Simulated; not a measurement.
# H on Al(100): change of the work function, part 5 of 6

How does H on the bridge site change the work function of Al(100) as the layer fills?

unnamed code; plane-wave DFT, r2SCAN, unnamed-code PAW (the session's first sound run).

So far, work function, upper face (eV): step 2 (the clean slab, r2SCAN) 4.40; step 4 (the covered slab, k-mesh 5×5×1, coverage 0.25 ML, r2SCAN) 4.34; step 5 (adsorbate added, k-mesh 5×5×1, coverage 0.5 ML, r2SCAN) 4.23; step 6 (adsorbate added, k-mesh 10×10×1, coverage 1 ML, r2SCAN) 4.14; step 8 (the 0.25 ML cell at another level of theory, cutoff 979.61 eV, functional PBE, PBE norm-conserving) 4.29.

### Step 9. The 0.25 ML cell at another level of theory, cutoff 630 eV, functional PBE

This step: plane-wave DFT, PBE, JTH PAW (unnamed code).

The geometry is kept and the functional is PBE; other changes against the main runs: JTH PAW files and cutoff 500 → 630.

input.yaml

```yaml
crystal:
  lattice:
    - [5.7275649276, 0.0, 0.0]
    - [0.0, 5.7275649276, 0.0]
    - [0.0, 0.0, 24.625839563]
  atoms:
    - { symbol: Al, position: [0.25, 0.25, 0.3654697732] }
    - { symbol: Al, position: [0.0, 0.0, 0.4477004721] }
    - { symbol: Al, position: [0.25, 0.2465452566, 0.5324569532] }
    - { symbol: Al, position: [-0.0049139352, 0.0, 0.6153248566] }
    - { symbol: Al, position: [0.25, 0.75, 0.3654697732] }
    - { symbol: Al, position: [0.0, 0.5, 0.4477004721] }
    - { symbol: Al, position: [0.25, 0.7534547434, 0.5324569532] }
    - { symbol: Al, position: [-0.0037309164, 0.5, 0.6130696935] }
    - { symbol: Al, position: [0.75, 0.25, 0.3654697732] }
    - { symbol: Al, position: [0.5, 0.0, 0.4477004721] }
    - { symbol: Al, position: [0.75, 0.2508934879, 0.5313283759] }
    - { symbol: Al, position: [0.5049139352, 0.0, 0.6153248566] }
    - { symbol: Al, position: [0.75, 0.75, 0.3654697732] }
    - { symbol: Al, position: [0.5, 0.5, 0.4477004721] }
    - { symbol: Al, position: [0.75, 0.7491065121, 0.5313283759] }
    - { symbol: Al, position: [0.5037309164, 0.5, 0.6130696935] }
    - { symbol: H, position: [0.25, 0.0, 0.6564033186] }
kpoints:
  mp_grid: { grid: [5, 5, 1] }
hamiltonian:
  xc: pbe
  pseudopotentials: { kind: paw, source: jth }
scf:
  occupations: { method: fermi_dirac, width: 0.1 }
  convergence: { dr2_threshold: 1.0e-08 }
efield:
  axis: 3
  dipole_correction: true
  ramp_position: 0.97
  ramp_width: 0.06
output:
  write_potential: true
  write_density: true
  volumetric_format: npy
```

The run is started by

```sh
$ dft run input.yaml --threads 4 --pin off --max-ram 6144MiB --backend cpu --events-out ev --progress --plain --runs-dir out
```

Numbers of over 12 decimals in the logs are rounded to 6 here.

The log of the run:

```text
Warning: <dir> the checks of this Al dataset prove no rule for summing its radial tables, as where they were carried onto another mesh than they were made on, and Gregory's rule is taken, under which a leading mesh point left out moves its sums only by what lay on the interval it spanned. That does not make them correct, and they differ from Quantum ESPRESSO's on this file; a re-export a fraction of a mesh step off can move them. hamiltonian.pseudopotentials.radial_quadrature: simpson_from_first_knot sums it by `pw.x`'s rule; on a PAW file no value gives `pw.x`'s numbers. What more to know: hamiltonian.pseudopotentials.radial_quadrature, in the input reference
Warning: <dir> the checks of this H dataset prove no rule for summing its radial tables, as where they were carried onto another mesh than they were made on, and Gregory's rule is taken, under which a leading mesh point left out moves its sums only by what lay on the interval it spanned. That does not make them correct, and they differ from Quantum ESPRESSO's on this file; a re-export a fraction of a mesh step off can move them. hamiltonian.pseudopotentials.radial_quadrature: simpson_from_first_knot sums it by `pw.x`'s rule; on a PAW file no value gives `pw.x`'s numbers. What more to know: hamiltonian.pseudopotentials.radial_quadrature, in the input reference
[...]
Crystal: 17 atoms, lattice volume = 807.851 Å³
Basis set: ecut = 630 eV, 29065 PW (Γ)
Bands: 42, of which v1, the nominal top of the filled ones, is band 25 counted from 1 (24 counted from 0)
Symmetry: 4 space group operations
[...]
k-points: 9 of 25
[...]
SCF iter   1: F=—  HF=-8613.268549 eV  |F-HF|=—  |Δ(HF+E_count)|=         —  Δρ=1.83e-2  dr2=1.52e1  ethr=3.10e-3  p=-0.000 e·Å  D=-3.16e-9 V/Å  ΔV_dip=0.00 eV  dr2_dipole=1.24e-1  V_vac-E_F(+/−)=6.46/6.46 eV  ⟨swp⟩=12.9  Hψ=3467  notcnv=0  defer=1
[...]
SCF iter   8: F=-8611.060184 eV  HF=-8611.060184 eV  |F-HF|=2.16e-10  |Δ(HF+E_count)|=   1.20e-8  Δρ=1.66e-7  dr2=3.38e-10  ethr=2.04e-11  p=0.006 e·Å  D=1.27e-3 V/Å  ΔV_dip=-0.03 eV  dr2_dipole=1.27e-12  V_vac-E_F(+/−)=4.29/4.32 eV  ⟨swp⟩=33.4  Hψ=2242  notcnv=0
SCF 1 converged in 8 iterations: F = -8611.060184 eV  dr2 = 3.38e-10
[...]
SCF converged after 8 iterations
Free energy (F): -8611.060184 eV
[...]
Internal energy: -8610.787853 eV  (E = F + TS)
E sigma→0 (E₀):  -8610.924018 eV
Entropy (-TS):   -0.272330 eV (-16.019 meV/atom)
Fermi energy:    -0.215689 eV
Dipole field:    D = 0.001267 V/Å  (p = 0.005656 e·Å, saw-weighted, corrected)
Work function:   Φ+ = 4.2869 eV   Φ− = 4.3181 eV
[...]
--- Band table (eV; the first three rows and the last of 9) ---
  k-point 0: bands = [... 21 lower, -1.3455, -1.3397, -1.0770, -0.2957, -0.2503, -0.2265, 0.0228, 0.0408, ... 13 higher]
  k-point 1: bands = [... 21 lower, -1.0836, -0.8770, -0.3580, -0.2089, -0.1215, 0.0087, 0.0162, 0.1860, ... 13 higher]
  k-point 2: bands = [... 21 lower, -1.4749, -1.1271, -0.7948, -0.0871, 0.2475, 0.3743, 0.8459, 1.1076, ... 13 higher]
  k-point 8: bands = [... 21 lower, -0.4295, -0.3203, -0.1002, -0.0270, 0.0898, 0.3119, 0.5766, 1.3016, ... 13 higher]
```

Wall time 18 s (4 threads of Arm Neoverse V2, shared host); peak memory 2.1 GiB; 68 s of CPU time.

This step gave:

```yaml
energy_at_zero_smearing: -8610.9240 eV
dipole_along_the_normal: 0.005656 e·Å
step_between_the_vacuum_levels: -0.03119 eV
```

The work function comes to 4.29 eV, -0.05 eV from the first level.

### Step 10. The 0.25 ML cell at another level of theory, cutoff 420 eV, functional RPBE

This step: plane-wave DFT, RPBE, unnamed-code PAW (unnamed code).

The geometry is kept and the functional is RPBE; other changes against the main runs: cutoff 500 → 420.

Edit input.yaml of step 9 so:

```diff
@@ -26,4 +26,3 @@
 hamiltonian:
-  xc: pbe
-  pseudopotentials: { kind: paw, source: jth }
+  xc: rpbe
 scf:
```

The log of the run:

```text
[...]
Crystal: 17 atoms, lattice volume = 807.851 Å³
Basis set: ecut = 420 eV, 15911 PW (Γ)
Bands: 42, of which v1, the nominal top of the filled ones, is band 25 counted from 1 (24 counted from 0)
Symmetry: 4 space group operations
[...]
k-points: 9 of 25
[...]
k-point 1: bands = [... 21 lower, -1.0009, -0.7903, -0.2740, -0.1258, -0.0293, 0.0989, 0.1061, 0.2665, ... 13 higher]
  k-point 2: bands = [... 21 lower, -1.3883, -1.0443, -0.7190, -0.0065, 0.3282, 0.4677, 0.9313, 1.1946, ... 13 higher]
  k-point 8: bands = [... 21 lower, -0.3453, -0.2434, -0.0294, 0.0483, 0.1997, 0.3815, 0.6559, 1.3887, ... 13 higher]
[key lines of the parts left out:]
SCF converged after 7 iterations
Free energy (F): -8659.406843 eV
Fermi energy:    -0.132384 eV
Dipole field:    D = 0.001572 V/Å  (p = 0.007017 e·Å, saw-weighted, corrected)
Work function:   Φ+ = 4.2095 eV   Φ− = 4.2482 eV
```

Run time: 8.7 s. Hardware: 4 threads; peak memory 1.2 GiB.

The work function comes to 4.21 eV, -0.13 eV from the first level.

### Step 11. The 0.25 ML cell at another level of theory, cutoff 420 eV, functional PBEsol

This step: plane-wave DFT, PBEsol, unnamed-code PAW (unnamed code).

The geometry is kept and the functional is PBEsol; other changes against the main runs: cutoff 500 → 420.

Edit input.yaml of step 10 so:

```diff
@@ -26,3 +26,3 @@
 hamiltonian:
-  xc: rpbe
+  xc: pbesol
 scf:
```

The log of the run:

```text
[...]
Crystal: 17 atoms, lattice volume = 807.851 Å³
Basis set: ecut = 420 eV, 15911 PW (Γ)
Bands: 42, of which v1, the nominal top of the filled ones, is band 25 counted from 1 (24 counted from 0)
Symmetry: 4 space group operations
[...]
k-points: 9 of 25
[...]
k-point 1: bands = [... 21 lower, -1.1297, -0.9123, -0.4026, -0.2524, -0.1697, -0.0440, -0.0349, 0.1437, ... 13 higher]
  k-point 2: bands = [... 21 lower, -1.5172, -1.1679, -0.8450, -0.1246, 0.1999, 0.3251, 0.8054, 1.0593, ... 13 higher]
  k-point 8: bands = [... 21 lower, -0.4750, -0.3667, -0.1464, -0.0787, 0.0373, 0.2667, 0.5321, 1.2542, ... 13 higher]
[key lines of the parts left out:]
SCF converged after 7 iterations
Free energy (F): -8403.832357 eV
Fermi energy:    -0.261359 eV
Dipole field:    D = 0.001277 V/Å  (p = 0.005699 e·Å, saw-weighted, corrected)
Work function:   Φ+ = 4.3318 eV   Φ− = 4.3633 eV
```

The job ended after 8.7 s (4 threads; peak memory 1.2 GiB).

The work function comes to 4.33 eV, -0.01 eV from the first level.

### Step 12. Side by side

Times are for 4 threads of Arm Neoverse V2, shared host. The series side by side:

```
no.  functional  work function, upper face (eV)  dipole along the normal (e·Å)   time  memory (GiB)
  1         pbe                           4.287                       0.005685   35 s           3.2
  2         pbe                           4.287                       0.005656   18 s           2.1
  3        rpbe                           4.209                       0.007017  8.7 s           1.2
  4      pbesol                           4.332                       0.005699  8.7 s           1.2
```

(Continued in part 6 of 6.)

[Logs are printed without paths, hosts, clocks, repeated set-up lines and the standing remarks that a program may print on its own settings, such as how far it seeks lower states.]

[Hosts, paths, dates, database ids (printed as entryN), source tags and the programs' standing remarks are cut or masked in the printed files.]

[Maps of the electrostatic potential energy from the unnamed code leave out the sawtooth potential of an applied field or a dipole correction, so their vacuum need not be flat; planar profiles and work functions include it.]
